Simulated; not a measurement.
# Glassy nearly rigid 77ZrO2-23SiO2 (mol %) at 1800 K (90 atoms): cost and accuracy of settings, part 2 of 2

One fixed geometry of glassy nearly rigid 77ZrO2-23SiO2 (mol %) at 1800 K (90 atoms) is solved on a ladder of settings. A setting counts as converged where the r.m.s. difference of forces stays under 1 % of the r.m.s. force.

Kohn-Sham DFT, PBE, PAW (set soft_2), plane waves.

The cell: 23 Zr, 7 Si and 60 O. The starting topology of bonds comes from the classical model. Only the Γ point is sampled in the main run, in a cell whose shortest periodic width is 11 Å.

So far. Step 8 (Accuracy low): Forces differ from the reference by 0.001 meV/Å r.m.s., 0 % of their size. The change had no effect here: energy, forces and cycles are those of the reference. Step 9 (Another try, on a changed input): The fault in the input: a negative U (hamiltonian.hubbard = {"sites": [{"species": "Zr", "l": "d", "u_eff": -5.0}]}). The fix is to take out hamiltonian.hubbard.

## 11. What the reference run shows (continued)

Electrostatic potential energy in the bc plane at fractional x = 0.129, with atoms of Zr and Si and O within 0.2 Å of it. With pseudopotentials it is smooth inside the atoms' cores, unlike the true potential.

Ten even steps from '_' (-41 eV) to '@' (14 eV), each cell a mean:
```
@@@@@@@@@@@@@@@@@@@@@@@@@@@@@@@@@@@@@@@@@@@@@@@@@@@@@@@@@@@@
@@@@@@@@@@@@@@@@@@@@@@@@@@@@@@@@@@@@@@@@@@@@@@@@@@@@@@@@@@@@
%%%%@@##++++%%@@@@@@@@@@##++**@@@@@@@@@@@@@@@@@@@@@@@@%%%%%%
####%%--__..++@@@@@@@@%%::__..##@@@@@@@@@@@@@@@@@@@@@@%%####
**##%%==..::##@@@@@@@@%%==..::##@@@@@@@@@@@@@@@@@@@@%%%%####
##%%@@@@%%%%@@@@@@@@@@@@%%##%%@@@@@@%%****%%@@@@@@@@%%%%%%##
%%%%@@@@@@@@@@@@@@@@@@@@@@@@@@@@@@@@%%====##@@@@@@@@@@%%%%##
==%%%%@@@@@@@@@@@@@@@@@@@@@@@@@@@@@@%%####%%@@@@@@@@@@%%--..
::****##%%@@@@@@@@@@@@@@@@@@@@@@@@@@%%%%%%%%%%@@@@@@@@%%--..
--....--##@@@@@@@@@@@@@@@@@@@@@@@@@@%%%%%%%%@@@@@@@@@@@@##++
..____..**%%@@@@@@@@@@@@@@%%%%@@@@@@@@@@@@@@@@@@@@@@@@@@%%**
--____--##@@@@@@@@@@@@@@@@@@@@@@@@@@@@@@@@@@@@@@@@@@@@@@@@##
++++**##%%@@@@@@@@%%%%%%@@@@@@@@@@@@@@@@@@@@@@@@%%%%@@@@@@##
__--##@@@@@@@@@@%%%%%%%%%%@@@@@@@@@@@@@@@@@@%%%%####%%%%##::
__--%%@@@@@@@@@@%%%%%%%%%%@@@@@@@@@@@@@@@@%%##++====**%%**..
++##%%%%%%%%@@%%##%%%%%%@@@@@@@@@@@@@@@@@@%%**--____==##%%##
%%**==--==**%%%%##%%@@@@@@@@@@@@@@@@@@@@@@%%**==..::++##%%@@
##--______--##%%@@@@@@@@@@@@@@%%%%%%%%@@@@@@%%##****##%%%%%%
##::______::##%%@@@@@@@@@@@@%%##****##%%%%@@@@%%%%%%##----**
##==..____==##@@@@@@@@@@@@%%##++::..--**%%@@@@@@@@@@++..__==
%%##**++****++**@@@@@@@@@@%%##--____..++##%%@@@@@@@@##====##
@@@@%%%%%%--__::**@@@@@@@@@@%%++::..--**%%%%@@@@@@@@@@@@@@@@
@@@@@@@@@@==..--##@@@@@@@@@@%%%%##**##%%%%@@@@@@@@@@@@@@@@@@
@@@@@@@@@@%%##%%@@@@@@@@@@@@@@@@%%%%%%%%@@@@@@@@@@@@@@@@@@@@
```
Columns run along b (10.7 Å; values clipped at the 3rd and 97th percentile), rows up along c (10.7 Å). Atoms in or near the plane, at fractional coordinates: Zr at (0.11, 0.23), Si at (0.06, 0.55), O at (0.44, 0.83), O at (0.21, 0.08), O at (0.93, 0.18), O at (0.00, 0.41), O at (0.15, 0.83).

Mean Löwdin charges: O -0.70, Si +1.67, Zr +1.49 e (they miss 0.61 % of the electrons, so they add up to more than the cell's charge). The largest share in the top eV of filled states is O p (93 % of the projected weight), and in the lowest eV of empty states Zr d (83 % of the projected weight).

## 12. Distances and neighbours

These statistics describe the geometry on which the runs were made.

Density 4.39 g/cm³, 13.67 Å³ an atom.

g(r), total and by pair (bins of 0.2 Å):

```tsv
r (Å)	total	O-O	O-Zr	O-Si	Zr-Zr	Zr-Si	Si-Si
1.40	0.11	0.00	0.00	1.07	0.00	0.00	0.00
1.60	0.81	0.00	0.00	7.85	0.00	0.00	0.00
1.80	0.38	0.00	0.10	3.32	0.00	0.00	0.00
2.00	1.38	0.00	4.06	0.00	0.00	0.00	0.00
2.20	1.61	0.00	4.72	0.00	0.00	0.00	0.00
2.40	0.73	0.68	1.26	0.00	0.00	0.00	0.00
2.60	0.81	1.61	0.26	0.00	0.00	0.00	0.00
2.80	1.13	2.31	0.27	0.14	0.00	0.00	0.00
3.00	1.10	2.06	0.23	0.26	0.62	0.67	2.33
3.20	0.89	1.38	0.24	0.34	0.91	2.08	1.98
3.40	0.90	0.92	0.37	1.40	1.77	2.59	0.00
3.60	0.96	0.84	0.58	0.99	2.89	2.40	0.00
3.80	0.91	0.64	0.77	1.84	1.79	1.52	0.00
4.00	0.99	0.70	1.08	1.37	2.20	0.58	0.00
4.20	1.14	0.79	1.58	1.46	1.05	0.17	3.39
4.40	1.02	0.72	1.52	1.27	0.38	0.47	1.07
4.60	1.07	0.86	1.48	0.89	0.53	1.30	1.83
4.80	1.00	0.97	1.23	0.56	0.88	0.66	1.79
5.00	1.03	1.06	1.16	0.75	0.52	1.23	0.00
5.20	1.12	1.32	1.05	0.90	0.55	1.02	1.46
```

Bonds by pair of elements; cutoffs follow the first minimum of g(r), held within bounds set by covalent radii, and pairs that aren't listed don't count as bonded:

```tsv
pair A-B	cutoff (Å)	bonds	mean length (Å)	spread (Å)	shortest (Å)	B about A	A about B
O-Zr	2.82	141	2.19	0.181	1.89	2.35	6.13
O-Si	2.16	28	1.64	0.107	1.48	0.467	4
```

How many atoms have how many bonded neighbours:

```tsv
element	mean	2	3	4	5	6	7	8
O	2.82	15	41	4	0	0	0	0
Si	4	0	0	7	0	0	0	0
Zr	6.13	0	0	0	2	17	3	1
```

Bond angles (no mean is given where the spread exceeds 20°):

```tsv
angle	count	mean (°)	spread (°)
O-Zr-O	366	-	-
Zr-O-Zr	117	114	19.2
Si-O-Zr	43	-	-
O-Si-O	42	109	11.1
Si-O-Si	2	-	-
```

Bond length by coordination (bonds to H left out):

```tsv
element	coordination	atoms	mean bond length (Å)
O	2	15	1.93
O	3	41	2.13
O	4	4	2.25
Zr	5	2	2.08
Zr	6	17	2.18
Zr	7	3	2.26
Zr	8	1	2.36
```

First main peaks of g(r), for some of the pairs, lie near 2.9 Å (O-O), 2.1 Å (O-Zr), 1.6 Å (O-Si), 3.6 Å (Zr-Zr) and 3.5 Å (Zr-Si). With the cutoffs above, 68 % of O atoms have 3, all Si atoms have 4 and 74 % of Zr atoms have 6 bonded neighbours.

The surroundings of Zr6, which has 8 bonded neighbours where the commonest count for Zr is 6, nearest first, numbered as they follow in the input and with coordinates relative to it.

```tsv
atom	x	y	z	distance (Å)	bonds	Löwdin charge (e)	Fx	Fy	Fz (eV/Å)
Zr6	0.00	0.00	0.00	0.00	8	1.51	-0.02	-0.50	-1.45
O31	1.19	0.90	1.28	1.96	3	-0.62	-0.01	0.34	0.92
O43	0.17	0.72	-1.96	2.10	4	-0.64	-1.65	-0.04	0.41
O39	-2.03	-0.41	-0.47	2.12	3	-0.67	-0.15	0.62	-0.15
O50	-1.31	1.48	0.94	2.19	3	-0.68	1.23	0.46	1.76
O88	-0.77	-1.17	1.87	2.34	3	-0.73	-2.17	3.03	-2.22
O60	0.97	-1.68	-1.87	2.69	3	-0.79	-0.28	-0.49	0.75
O62	1.51	-1.97	1.12	2.73	3	-0.68	-3.51	1.55	2.09
O82	2.51	0.79	-0.92	2.78	3	-0.66	1.26	-0.53	0.79
```

The column of bonds counts only the pairs O-Zr within 2.82 Å, O-Si within 2.16 Å; other neighbours, such as metal atoms beside each other in a compound, aren't counted, and periodic images can show an atom twice.

## 13. Summary of results

```yaml
free_energy_per_atom: -1498.2148 eV/atom
pressure: -1.812 GPa
r_m_s_force_component: 1.891 eV/Å
spacing_of_highest_filled_and_lowest_empty_level: 2.666 eV
wall_time_of_the_8_dft_runs: 2.1 min
```

**Reading.** Tightening the reference moves its forces by 0.082 % with a cutoff of 500 eV and 0.69 % with the k-mesh 2×2×2, within the tolerance. Accuracy low had no effect here: forces stay within 0.002 meV/Å and the energy within 0.002 meV/atom. Among the changes of functional, dispersion, potentials or spin set against this reference, functional r2SCAN (500 eV) moves the forces most, by 126 meV/Å r.m.s. (6.7 %).

Filled and empty levels are parted by 2.67 eV (at Γ alone); a semilocal functional tends to put such gaps too low. In a disordered cell it changes from sample to sample, and tail or defect levels can set it. With the cutoffs above, 68 % of O atoms have 3, all Si atoms have 4 and 74 % of Zr atoms have 6 bonded neighbours.

Caveats: The force components of 1.9 eV/Å r.m.s. hold both thermal displacement and the mismatch between the potential that made the cell and DFT. The pressure of -1.8 GPa is that of one thermal frame, in which the classical model's bond lengths enter as well as the volume, without the kinetic term.

Measured cost of this study's runs, whether or not they are used above (Zr23Si7O60, 90 atoms), all on 4 threads of AMD EPYC 9R45 (Zen 5), shared host:

| run | level | k-mesh | cutoff | wall time |
| --- | --- | --- | --- | --- |
| SCF and DOS | PBE | 1×1×1 | 420 eV | 8.1 s |
| SCF and DOS | PBE | 1×1×1 | 500 eV | 9.6 s |
| SCF and DOS | PBEsol | 1×1×1 | 420 eV | 8.1 s |
| SCF and DOS | r2SCAN | 1×1×1 | 500 eV | 17 s |
| SCF and DOS | revPBE | 1×1×1 | 420 eV | 7 s |
| SCF and DOS | PBE | 2×2×2 | 420 eV | 62 s |
| SCF and DOS (altered settings) | PBE | 1×1×1 | 420 eV | 6.8 s |
| SCF (altered settings) | PBE+U | 1×1×1 | 420 eV | 7.7 s |

[Logs are printed without paths, hosts, clocks, repeated set-up lines and the standing remarks that a program may print on its own settings, such as how far it seeks lower states.]

[Hosts, paths, dates, database ids (printed as entryN), source tags and the programs' standing remarks are cut or masked in the printed files.]
